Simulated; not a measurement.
# NaScSe2 (I-III-VI2 or I-V-VI2 ordering, started on the rocksalt lattice) (I4_1/amd): band gap by G0W0 on PBE, part 2 of 2

How far does one-shot GW move the PBE gap of NaScSe2 (I-III-VI2 or I-V-VI2 ordering, started on the rocksalt lattice) (I4_1/amd)?

PBE, then G0W0 on it, plane waves, PAW. Known limits of the many-body steps: finite bands, screening cutoff and k mesh; no spin-orbit coupling in G0W0.

So far. Step 3 (The PBE band structure): Over mesh and path the gap is 1.146 eV, direct, at k = Γ. The relaxed cell has a = 5.618, c = 11.613 Å (conventional setting).

The structure was built from a prototype and need not be the compound's stable phase.

**4. One-shot GW**

G0W0 replaces the xc potential by a self-energy built once from the orbitals of the start. Levels are corrected in the window of bands that the input names, at points of the mesh.

This step: G0W0 on PBE, plane waves, PAW.

The input, input.yaml:

```yaml
crystal:
  lattice:
    - [-2.8089257967, 2.8089257967, 5.8067233058]
    - [2.8089257967, -2.8089257967, 5.8067233058]
    - [2.8089257967, 2.8089257967, -5.8067233058]
  atoms:
    - { symbol: Na, position: [0.75, 0.25, 0.5] }
    - { symbol: Se, position: [0.4804907752, -0.0195092248, 0.5] }
    - { symbol: Na, position: [0.0, 0.0, 0.0] }
    - { symbol: Se, position: [0.7304907752, 0.7304907752, 0.0] }
    - { symbol: Sc, position: [0.25, 0.75, 0.5] }
    - { symbol: Se, position: [0.0195092248, 0.5195092248, 0.5] }
    - { symbol: Sc, position: [0.5, 0.5, 0.0] }
    - { symbol: Se, position: [0.2695092248, 0.2695092248, 0.0] }
kpoints:
  mp_grid: { grid: [4, 4, 4] }
hamiltonian:
  xc: pbe
scf:
  occupations: { method: fixed }
gw:
  n_empty_bands: 547
  ecut_chi: 120.0
  qp_bands: [v2, c2]
  qp_kpoints: band_edges
  screening: { model: contour_deformation }
```

The run is started by

```
dft run input.yaml --threads 4 --pin off --max-ram 17510MiB --backend cpu --events-out ev --progress --plain --runs-dir out
```

Numbers of over 12 decimals in the logs are rounded to 6 here.

The program printed:

```text
[...]
Crystal: 8 atoms, lattice volume = 183.262 Å³
Basis set: ecut = 420 eV, 3579 PW (Γ)
Bands: 63, of which v1, the nominal top of the filled ones, is band 52 counted from 1 (51 counted from 0)
Symmetry: 16 space group operations
[...]
k-points: 13 of 64
[...]
SCF iter   1: F=—  HF=-29132.813334 eV  |F-HF|=—  |Δ(HF+E_count)|=         —  Δρ=1.15e-3  dr2=1.94e-3  ethr=1.77e-3  ⟨swp⟩=4.2  Hψ=2596  notcnv=0  defer=60
[...]
SCF iter   6: F=-29132.812997 eV  HF=-29132.812997 eV  |F-HF|=6.19e-8  |Δ(HF+E_count)|=   4.56e-7  Δρ=5.02e-6  dr2=4.57e-8  ethr=9.62e-11  ⟨swp⟩=7.5  Hψ=3242  notcnv=0
SCF 1 converged in 6 iterations: F = -29132.812997 eV  dr2 = 4.57e-8
[...]
G₀W₀ screening: q 1/13
[... further progress lines ...]
[...]
SCF converged after 6 iterations
Free energy (F): -29132.812997 eV
[...]
Internal energy: -29132.812997 eV  (E = F + TS)
E sigma→0 (E₀):  -29132.812997 eV
Fermi energy:    7.054951 eV
[...]
--- Band table (eV; the first three rows and the last of 13) ---
  k-point 0: bands = [... 48 lower, 6.0834, 7.0377, 7.0377, 7.0550, 8.1972, 9.0056, 9.0175, 9.0175, ... 7 higher]
  k-point 1: bands = [... 48 lower, 5.5328, 6.2154, 6.4627, 6.5514, 8.9584, 9.1853, 9.1965, 9.3060, ... 7 higher]
  k-point 2: bands = [... 48 lower, 5.5667, 5.5667, 6.7942, 6.7942, 9.3529, 9.3529, 9.6957, 9.6957, ... 7 higher]
  k-point 12: bands = [... 48 lower, 5.8510, 5.8510, 6.4065, 6.4065, 8.5842, 8.5842, 8.8742, 8.8742, ... 7 higher]
--- G₀W₀: contour deformation, 7 samples at zero and on the imaginary axis and 2 off it, 64 q-points, 547 empty bands' worth ---
  eigenvalues of the whole cell's RPA ε∞ on this k-mesh (on a slab, of 1 + 4πα/V) = 7.2693, 8.1914, 8.1914; static W/v taken at q = 0 is 0.126370
  bands read: the sum over 599 bands ends inside a degenerate multiplet in 4 slots, whose members it reads at an even weight; the widest, k=2: bands 599 to 600 (counted from 1) at 1/2 each
  gw.qp_kpoints: band_edges: 9 of 13 stored k-points solved, in 1 pass; an edge of the gap read off the rows below is read off those points alone
    valence top: of the k-points left out ik 1 came nearest to being solved in a further pass, in band 52 (counted from 1, as in the quasiparticle table): it holds the edge there only if its correction is more favourable than any solved in that band by at least 0.464 eV; those differ by 0.087 eV
    conduction bottom: of the k-points left out ik 10 came nearest to being solved in a further pass, in band 53 (counted from 1, as in the quasiparticle table): it holds the edge there only if its correction is more favourable than any solved in that band by at least 0.502 eV; those differ by 0.215 eV
    ik  band        ε_KS         Σx   Σc(E_QP)       V_xc       Z   E_QP_lin       E_QP  E_QP is
     0    51      7.0377   -17.3246     1.4910   -15.1975  0.7475     6.3934     6.4018  root
     0    52      7.0550   -17.5131     1.5705   -15.2913  0.7481     6.3947     6.4037  root
     0    53      8.1972    -8.6163    -5.5537   -14.8994  0.7138     8.9413     8.9266  root
     0    54      9.0056    -9.6414    -6.7874   -17.3425  0.6741     9.9541     9.9194  root
     2    51      6.7942   -17.1086     1.9133   -14.5154  0.7332     6.1020     6.1144  root
     2    52      6.7942   -17.1086     1.9133   -14.5154  0.7332     6.1020     6.1144  root
     2    53      9.3529   -10.0543    -7.1309   -18.1295  0.6633    10.3387    10.2972  root
     2    54      9.3529   -10.0543    -7.1309   -18.1295  0.6633    10.3387    10.2972  root
     3    51      6.6385   -16.8777     1.4917   -14.7674  0.7420     6.0113     6.0199  root
     3    52      6.7885   -17.2204     1.6482   -14.9191  0.7428     6.1256     6.1354  root
     3    53      8.8150    -9.5864    -6.0700   -16.4406  0.6912     9.6207     9.5993  root
     3    54      8.9493    -9.6852    -6.2165   -16.7256  0.6879     9.7977     9.7732  root
     5    51      6.1026   -16.6865     1.7788   -14.2217  0.7384     5.4038     5.4166  root
     5    52      6.5454   -17.0733     1.8609   -14.5136  0.7382     5.8339     5.8468  root
     5    53      8.8699    -9.6307    -6.1462   -16.5932  0.6909     9.7096     9.6863  root
     5    54      9.1957    -9.8785    -6.8129   -17.5772  0.6708    10.1154    10.0813  root
     7    51      6.7281   -17.0568     1.8382   -14.5755  0.7305     6.0741     6.0851  root
     7    52      6.7281   -17.0568     1.8382   -14.5755  0.7305     6.0741     6.0851  root
     7    53      9.4439   -10.1888    -6.6756   -17.7379  0.6713    10.3513    10.3174  root
     7    54      9.4439   -10.1888    -6.6756   -17.7379  0.6713    10.3513    10.3174  root
     8    51      6.6954   -16.9050     1.4529   -14.8408  0.7426     6.0759     6.0841  root
     8    52      6.6954   -16.9050     1.4529   -14.8408  0.7426     6.0759     6.0841  root
     8    53      8.3071    -8.7225    -5.7028   -15.1799  0.7093     9.0781     9.0617  root
     8    54      8.8785    -9.4394    -6.5713   -16.8964  0.6814     9.7944     9.7642  root
     9    51      6.1370   -16.6613     1.6959   -14.3052  0.7380     5.4652     5.4768  root
     9    52      6.4653   -17.0826     1.7646   -14.6832  0.7339     5.8199     5.8305  root
     9    53      8.6132    -9.1445    -5.8260   -15.7355  0.7025     9.3963     9.3781  root
     9    54      8.8662    -9.6539    -5.8975   -16.3475  0.6987     9.6829     9.6623  root
    11    51      6.4417   -16.9548     1.9205   -14.3653  0.7298     5.7598     5.7727  root
    11    52      6.4417   -16.9548     1.9205   -14.3653  0.7298     5.7598     5.7727  root
    11    53      8.8534    -9.6849    -6.0276   -16.5237  0.6949     9.6866     9.6646  root
    11    54      8.8534    -9.6849    -6.0276   -16.5237  0.6949     9.6866     9.6646  root
    12    51      6.4065   -16.9256     1.8091   -14.4486  0.7337     5.7265     5.7387  root
    12    52      6.4065   -16.9256     1.8091   -14.4486  0.7337     5.7265     5.7387  root
    12    53      8.5842    -9.0327    -6.1042   -15.9554  0.6968     9.4247     9.4026  root
    12    54      8.5842    -9.0327    -6.1042   -15.9554  0.6968     9.4247     9.4026  root
```

Wall time 17 min (4 threads of Arm Neoverse V1, shared host); peak memory 2.9 GiB; 64 min of CPU time.

This step gave:

```
bands summed                                    : 599
RPA ε∞ on this mesh (eigenvalues)               : 7.269, 8.191, 8.191
plane waves in the screening matrix             : 543
q-points in the mesh                            : 64
G0W0 gap over the corrected points              : 2.523 eV
k of the valence top                            : 0, 0, 0
k of the conduction bottom                      : 0, 0, 0
starting gap on the mesh                        : 1.142 eV
Z at the valence top                            : 0.7481
Z at the conduction bottom                      : 0.7138
least direct G0W0 gap over the corrected points : 2.523 eV
```

Over 9 of 13 irreducible mesh points the G0W0 gap is 2.523 eV, direct, at k = Γ. The PBE gap of this run on the mesh is 1.142 eV. The two states that bound the G0W0 gap lie that far apart at the start, so the correction of the gap is 2.523 − 1.142 = +1.381 eV. The start of this run differs from the step before in mesh (6×6×6 and 4×4×4).

Labels follow the order of the start: v1 is the top filled band, c1 the lowest empty one; levels that stay degenerate share a row, the window can cut a multiplet, doubted levels are not marked in this list, bands outside the window were not corrected, and the list may be a part of the corrected levels. Levels before and after the correction, in eV, zero at the valence-band top of each column:

```
           conduction bottom  valence top
Kohn-Sham               1.14         0.00
     G0W0               2.52         0.00
```

```
           level  occupation  energy (eV)
Kohn-Sham   Γ v2           2       -0.017
Kohn-Sham   Γ v1           2        0.000
Kohn-Sham   Γ c1           0        1.142
Kohn-Sham   Γ c2           0        1.951
     G0W0   Γ v2           2       -0.002
     G0W0   Γ v1           2        0.000
     G0W0   Γ c1           0        2.523
     G0W0   Γ c2           0        3.516
```

The parts of the quasiparticle energy for the two states that bound the G0W0 gap, in eV on the run's own scale (QP = start + Σx + Σc − Vxc, with Σc at the quasiparticle energy):

```
             edge  k  band  start       Σx      Σc      Vxc      Z     QP
      valence top  Γ    52  7.055  −17.513   1.571  −15.291  0.748  6.404
conduction bottom  Γ    53  8.197   −8.616  −5.554  −14.899  0.714  8.927
```

**5. Spin-orbit coupling in PBE**

This run has two-component orbitals with spin-orbit coupling.

This step: DFT, PBE with spin-orbit coupling, plane waves, PAW.

input.yaml, the sections that differ from step 4:

```yaml
kpoints:
  mp_grid: { grid: [6, 6, 6] }
  band_path:
    path:
      - [0.0, 0.0, 0.0]
      - [0.0, 0.0, 0.5]
      - [0.25, 0.25, 0.25]
      - [0.0, 0.5, 0.0]
      - [0.5, 0.5, -0.5]
      - [0.3125, 0.6875, -0.3125]
      - [-0.3125, 0.3125, 0.3125]
      - [-0.125, 0.125, 0.5]
    npoints: 1
scf:
  occupations: { method: fermi_dirac, width: 0.02 }
  n_extra_bands: 12
magnetization:
  noncollinear: true
  spin_orbit: true
output:
  eigenvalues: true
  forces: true
  stress: true
  write_density: true
  write_potential: true
  elf: true
  volumetric_format: npy
# crystal, hamiltonian: as in step 4
# gw: removed
```

The program printed:

```text
[...]
non-collinear run that drives no moment, with spin-orbit: no starting moment large enough to seed its density (crystal.atoms[].spin), no starting occupations that ask for one, no magnetisation constraint and no magnetic field, so the semilocal B_xc is pinned to zero
Crystal: 8 atoms, lattice volume = 183.262 Å³
Basis set: ecut = 420 eV, 3579 PW (Γ), exchange–correlation on 96×96×96 points (8 copies of the dense FFT grid, shifted against one another)
Bands: 116, of which v1, the nominal top of the filled ones, is band 104 counted from 1 (103 counted from 0)
Symmetry: 16 space group operations + 16 with time reversal
[...]
k-points: 30 of 216
Projection manifold: j_resolved (fully-relativistic pseudo-atomic orbitals)
[...]
SCF iter   1: F=—  HF=-29135.754976 eV  |F-HF|=—  |Δ(HF+E_count)|=         —  Δρ=5.83e-2  dr2=7.07e0  dr2_m=0.00e0 (ungated)  ethr=3.10e-3  |M|=0.00e0 ∫|m|=0.00e0 μB  |m|>n=0.0e0 m-floor=0.0e0 τ_xc=0.0e0  β_m=0.30  ⟨swp⟩=5.9  Hψ=8366  notcnv=0
[...]
spin=Noncollinear: Resta preconditioning applied to the charge; magnetization (m_x, m_y, m_z) channels mix plain (no charge-response kernel on spin).
SCF iter   2: F=—  HF=-29134.358498 eV  |F-HF|=—  |Δ(HF+E_count)|=    1.40e0  Δρ=3.29e-2  dr2=1.84e0  dr2_m=0.00e0 (ungated)  ethr=3.10e-3  |M|=0.00e0 ∫|m|=0.00e0 μB  |m|>n=0.0e0 m-floor=0.0e0 τ_xc=0.0e0  β_m=0.42  ⟨swp⟩=2.6  Hψ=2877  notcnv=0  defer=158
[...]
site 3: m = (+0.0000, +0.0000, +0.0000) μB, |m| = 0.0000 μB  (R = 1.10 Å)
  site 4: m = (+0.0000, +0.0000, +0.0000) μB, |m| = 0.0000 μB  (R = 1.10 Å)
  site 5: m = (+0.0000, +0.0000, +0.0000) μB, |m| = 0.0000 μB  (R = 1.10 Å)
  site 6: m = (+0.0000, +0.0000, +0.0000) μB, |m| = 0.0000 μB  (R = 1.10 Å)
  site 7: m = (+0.0000, +0.0000, +0.0000) μB, |m| = 0.0000 μB  (R = 1.10 Å)
Free energy (F): -29133.625489 eV
[...]
Internal energy: -29133.625489 eV  (E = F + TS)
E sigma→0 (E₀):  -29133.625489 eV
Fermi energy:    7.696406 eV
[...]
--- Forces (eV/Å), atoms counted from 1 ---
  atom   1  Na    -0.00000000     0.00000000    -0.00000000
  atom   2  Se    -0.00000000    -0.00000000     0.00093175
  atom   3  Na     0.00000000    -0.00000000     0.00000000
  atom   4  Se    -0.00000000    -0.00000000     0.00093175
  atom   5  Sc     0.00000000     0.00000000    -0.00000000
  atom   6  Se     0.00000000    -0.00000000    -0.00093175
  atom   7  Sc    -0.00000000    -0.00000000     0.00000000
  atom   8  Se     0.00000000     0.00000000    -0.00093175
  max |Σ_I F_I| component: 1.01e-18 eV/Å
--- Stress (GPa, compression-positive) ---
       -0.013597      -0.000000      -0.000000
       -0.000000      -0.013597       0.000000
       -0.000000       0.000000      -0.002106
  P = ⅓ Tr σ = -0.0098 GPa (-0.098 kbar)
--- Band table (eV; the first three rows and the last of 30) ---
  k-point 0: bands = [... 100 lower, 7.1710, 7.1710, 7.1865, 7.1865, 8.2018, 8.2018, 9.0085, 9.0085, ... 8 higher]
  k-point 1: bands = [... 100 lower, 6.6263, 6.6263, 6.8672, 6.8672, 8.7126, 8.7126, 9.0164, 9.0164, ... 8 higher]
  k-point 2: bands = [... 100 lower, 6.4750, 6.4750, 6.5984, 6.5984, 9.1194, 9.1194, 9.3851, 9.3851, ... 8 higher]
  k-point 29: bands = [... 100 lower, 6.4226, 6.4226, 6.4226, 6.4226, 8.5893, 8.5893, 8.5893, 8.5893, ... 8 higher]
[key lines of the parts left out:]
SCF converged after 10 iterations
Magnetization: |M| = 0.0000 μB,  M = (+0.0000, +0.0000, +0.0000) μB
```

Wall time 83 s (4 threads); peak memory 2.1 GiB; 5.4 min of CPU time.

Numbers from this step:

```
pressure             : -0.009766 GPa
gap                  : 1.015 eV
valence top at       : Γ
conduction bottom at : Γ
least direct gap     : 1.015 eV
```

Over mesh and listed points the gap is 1.015 eV, direct, at k = Γ. PBE+SOC against PBE: 1.015 − 1.146 = −0.131 eV, with the same mesh, set of files (read in its fully relativistic form for the spin-orbit run) and cutoff, and both edges at the same k points. The spin-orbit run sees mesh and listed points alone, so its gap is an upper bound: the coupling can move an edge off these points, and the change over the zone, its sign included where it is small, is not known.

**6. The runs together**

Each gap is the least one over the points named; times are wall times on shared hosts, not benchmarks. A G0W0 time includes the run's own self-consistent start. Runs with listed points see these and the mesh alone, so an edge that moves elsewhere is missed. Rows marked * are further runs, not shown as steps, whose inputs differ from the G0W0 step on the same start in the columns given; solver thresholds can differ too.

```
    level   mesh       files, cutoff  bands summed, screening                           points  gap (eV)  valence top  conduction bottom  least direct gap (eV)     time
      PBE  6×6×6  soft_2 PAW, 420 eV                        -                    mesh and path     1.146            Γ                  Γ                  1.146     16 s
  PBE+SOC  6×6×6  soft_2 PAW, 420 eV                        -           mesh and listed points     1.015            Γ                  Γ                  1.015     83 s
G0W0@PBE*  4×4×4  soft_2 PAW, 420 eV               190, 48 eV  9 of 13 irreducible mesh points     2.358            Γ                  Γ                  2.358  1.9 min
 G0W0@PBE  4×4×4  soft_2 PAW, 420 eV              599, 120 eV  9 of 13 irreducible mesh points     2.523            Γ                  Γ                  2.523   17 min
```

**7. Outcome**

| Property | Result |
| --- | --- |
| PBE gap over mesh and path | 1.146 eV, direct, at k = Γ |
| G0W0@PBE gap over 9 of 13 irreducible mesh points | 2.523 eV, direct, at k = Γ |
| PBE+SOC gap over mesh and listed points | 1.015 eV |
| GW settings | 4×4×4 mesh, 547 empty bands, screening to 120 eV |
| known limits | finite bands, screening cutoff and k mesh; no spin-orbit coupling in G0W0 |

In words: Over 9 of 13 irreducible mesh points the G0W0 gap is 2.523 eV, direct, at k = Γ. The PBE gap of this run on the mesh is 1.142 eV. The two states that bound the G0W0 gap lie that far apart at the start, so the correction of the gap is 2.523 − 1.142 = +1.381 eV. The valence state moves by 6.404 − 7.055 = −0.651 eV and the conduction state by 8.927 − 8.197 = +0.730 eV, on the run's own scale; with 190 bands the edge states move by −0.141 and +1.075 eV, so the split between the edges depends on the bands and cutoff. Both edges that PBE shows over mesh and path lie at k points where levels were corrected. Levels at other points were not corrected, so a lower G0W0 gap elsewhere in the zone is not ruled out. From 190 bands and 48 eV to 599 bands and 120 eV the gap moves by 2.523 − 2.358 = +0.165 eV; bands and screening cutoff rise together, so their parts are not told apart. Two runs can't test a law of convergence, so the limit is not known. PBE+SOC against PBE: 1.015 − 1.146 = −0.131 eV, with the same mesh, set of files (read in its fully relativistic form for the spin-orbit run) and cutoff, and both edges at the same k points. The spin-orbit run sees mesh and listed points alone, so its gap is an upper bound: the coupling can move an edge off these points, and the change over the zone, its sign included where it is small, is not known. What spin-orbit coupling does to the G0W0 levels was not computed, so no sum with the G0W0 gap is formed. The G0W0 runs are scalar-relativistic. No pair of G0W0 runs that differ in the mesh alone is shown (4×4×4 is a supercell whose nearest images lie 22 Å apart), so the error from the mesh is not known here. G0W0 is shown with one set of atomic data (soft_2 PAW), so the error from the files is not known here.

[Paths, hosts, dates, memory and timing lines, banners, echoed tables and standing remarks are left out of the program output.]

[Logs are printed without paths, hosts, clocks, repeated set-up lines and the standing remarks that a program may print on its own settings, such as how far it seeks lower states.]

[Runs of the session that timed out or met a known fault of the program may be left out.]

[Cells called generated may have been cut or substituted from an entry of the Crystallography Open Database or the Materials Project.]

[Hosts, paths, dates, database ids (printed as entryN), source tags and the programs' standing remarks are cut or masked in the printed files.]

[Where an RPA ε∞ is given, it is that of the G0W0 mesh and is not shown converged in it. Names of k-points follow the symmetry that the program found, which can be lower than the space group named. Band edges on a path are those of the sampled points; other points can move an edge, and change direct to indirect where valleys lie close.]

[Hybrid gaps are those of their k-mesh and are not shown converged in it.]
